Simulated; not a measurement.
# Li3ClO (model cell, started as antiperovskite): vibrational entropy S against temperature, fitted and tested on a withheld row

System: Li3ClO (model cell, started as antiperovskite), 1 Cl, 1 O and 3 Li in the cell, space group Pm-3m. Cell as run: a = 3.840, b = 3.840, c = 3.840 Å, angles 90.0, 90.0, 90.0°, 5 atoms. From the study “Li3ClO (model cell, started as antiperovskite): phonons and vibrational spectra”.

Method: DFT PBEsol, scalar-relativistic, plane waves, PAW. Settings shared by all rows: cutoff 420 eV, 8×8×8 k-mesh, 4×4×4 q-mesh, fixed occupations. Without the field, the optical modes at Γ span 151 to 558 cm⁻¹. With the macroscopic field of the longitudinal modes the top of the zone-centre spectrum lies at 650 cm⁻¹, against 558 cm⁻¹ without it. The starting cell was built on a prototype and not taken from a measurement, so the phase need not exist. These are harmonic frequencies at zero temperature: anharmonic shifts, linewidths and thermal expansion are left out.

Harmonic thermodynamic functions per atom, from the density of states. Interpolated from a 4×4×4 q mesh.

Computed values, one withheld:

| temperature (K) | vibrational entropy S (J/mol-atom/K) |
| --- | --- |
| 0 | 0.00 |
| 50 | 1.16 |
| 100 | 5.29 |
| 200 | 14.22 |
| 300 | ? |
| 400 | 27.88 |
| 500 | 32.91 |
| 600 | 37.16 |
| 700 | 40.82 |
| 800 | 44.03 |
| 900 | 46.88 |
| 1000 | 49.45 |

Q: Fit the rows given and predict the vibrational entropy S at temperature = 300 K.

**Law.** At high temperature the harmonic entropy is S = 3R [ln(T/θ₀) + 1] + b/T², with kθ₀ the geometric mean of ħω, so S − 3R ln T is a straight line in 1/T² (3R = 24.943 J/(mol K), T in K). Only rows from 300 K up are used. In symbols, S − 3R ln T = c0 + c1 (10⁴/T²), with vibrational entropy S in J/mol-atom/K.

**Fit.** Least squares on 7 rows: the means are 0.026951 for 10⁴/T² and -122.43 for S − 3R ln T; the sums about the means are Sxx = 0.00210642 and Sxy = 0.0516015. So c1 = Sxy/Sxx = 24.4972 and c0 = -122.43 − c1 × 0.026951 = -123.091.

| temperature (K) | 10⁴/T² | S − 3R ln T | computed | fit | computed − fit |
| --- | --- | --- | --- | --- | --- |
| 400 | 0.0625 | -121.5675 | 27.88 | 27.888 | -0.008 |
| 500 | 0.04 | -122.1035 | 32.91 | 32.902 | 0.008 |
| 600 | 0.027778 | -122.4012 | 37.16 | 37.151 | 0.009 |
| 700 | 0.020408 | -122.5862 | 40.82 | 40.815 | 0.005 |
| 800 | 0.015625 | -122.7069 | 44.03 | 44.029 | 0.001 |
| 900 | 0.012346 | -122.7949 | 46.88 | 46.886 | -0.006 |
| 1000 | 0.01 | -122.8529 | 49.45 | 49.457 | -0.007 |

The intercept is 3R (1 − ln θ₀), so θ₀ = exp(1 − c0/3R) = 378 K, or 263 cm⁻¹.

**Prediction.** At temperature = 300 K, 10⁴/T² = 0.11111, the fit gives S − 3R ln T = -120.3691, so the law predicts 21.903 J/mol-atom/K. The computed value is 21.76 J/mol-atom/K, 0.143 below the prediction (0.7 % of it). The row lies beyond the fitted rows, so this is an extrapolation.

So the prediction fails: the law follows the fitted rows but not this one.

Measured cost: 2.1 min on 8 threads of Arm Neoverse V2, shared host (DFPT phonons, PBEsol, Li3ClO, 5 atoms, k-mesh 8×8×8, cutoff 420 eV, q-mesh 4×4×4).

[Hosts, paths, dates, database ids (printed as entryN), source tags and the programs' standing remarks are cut or masked in the printed files.]
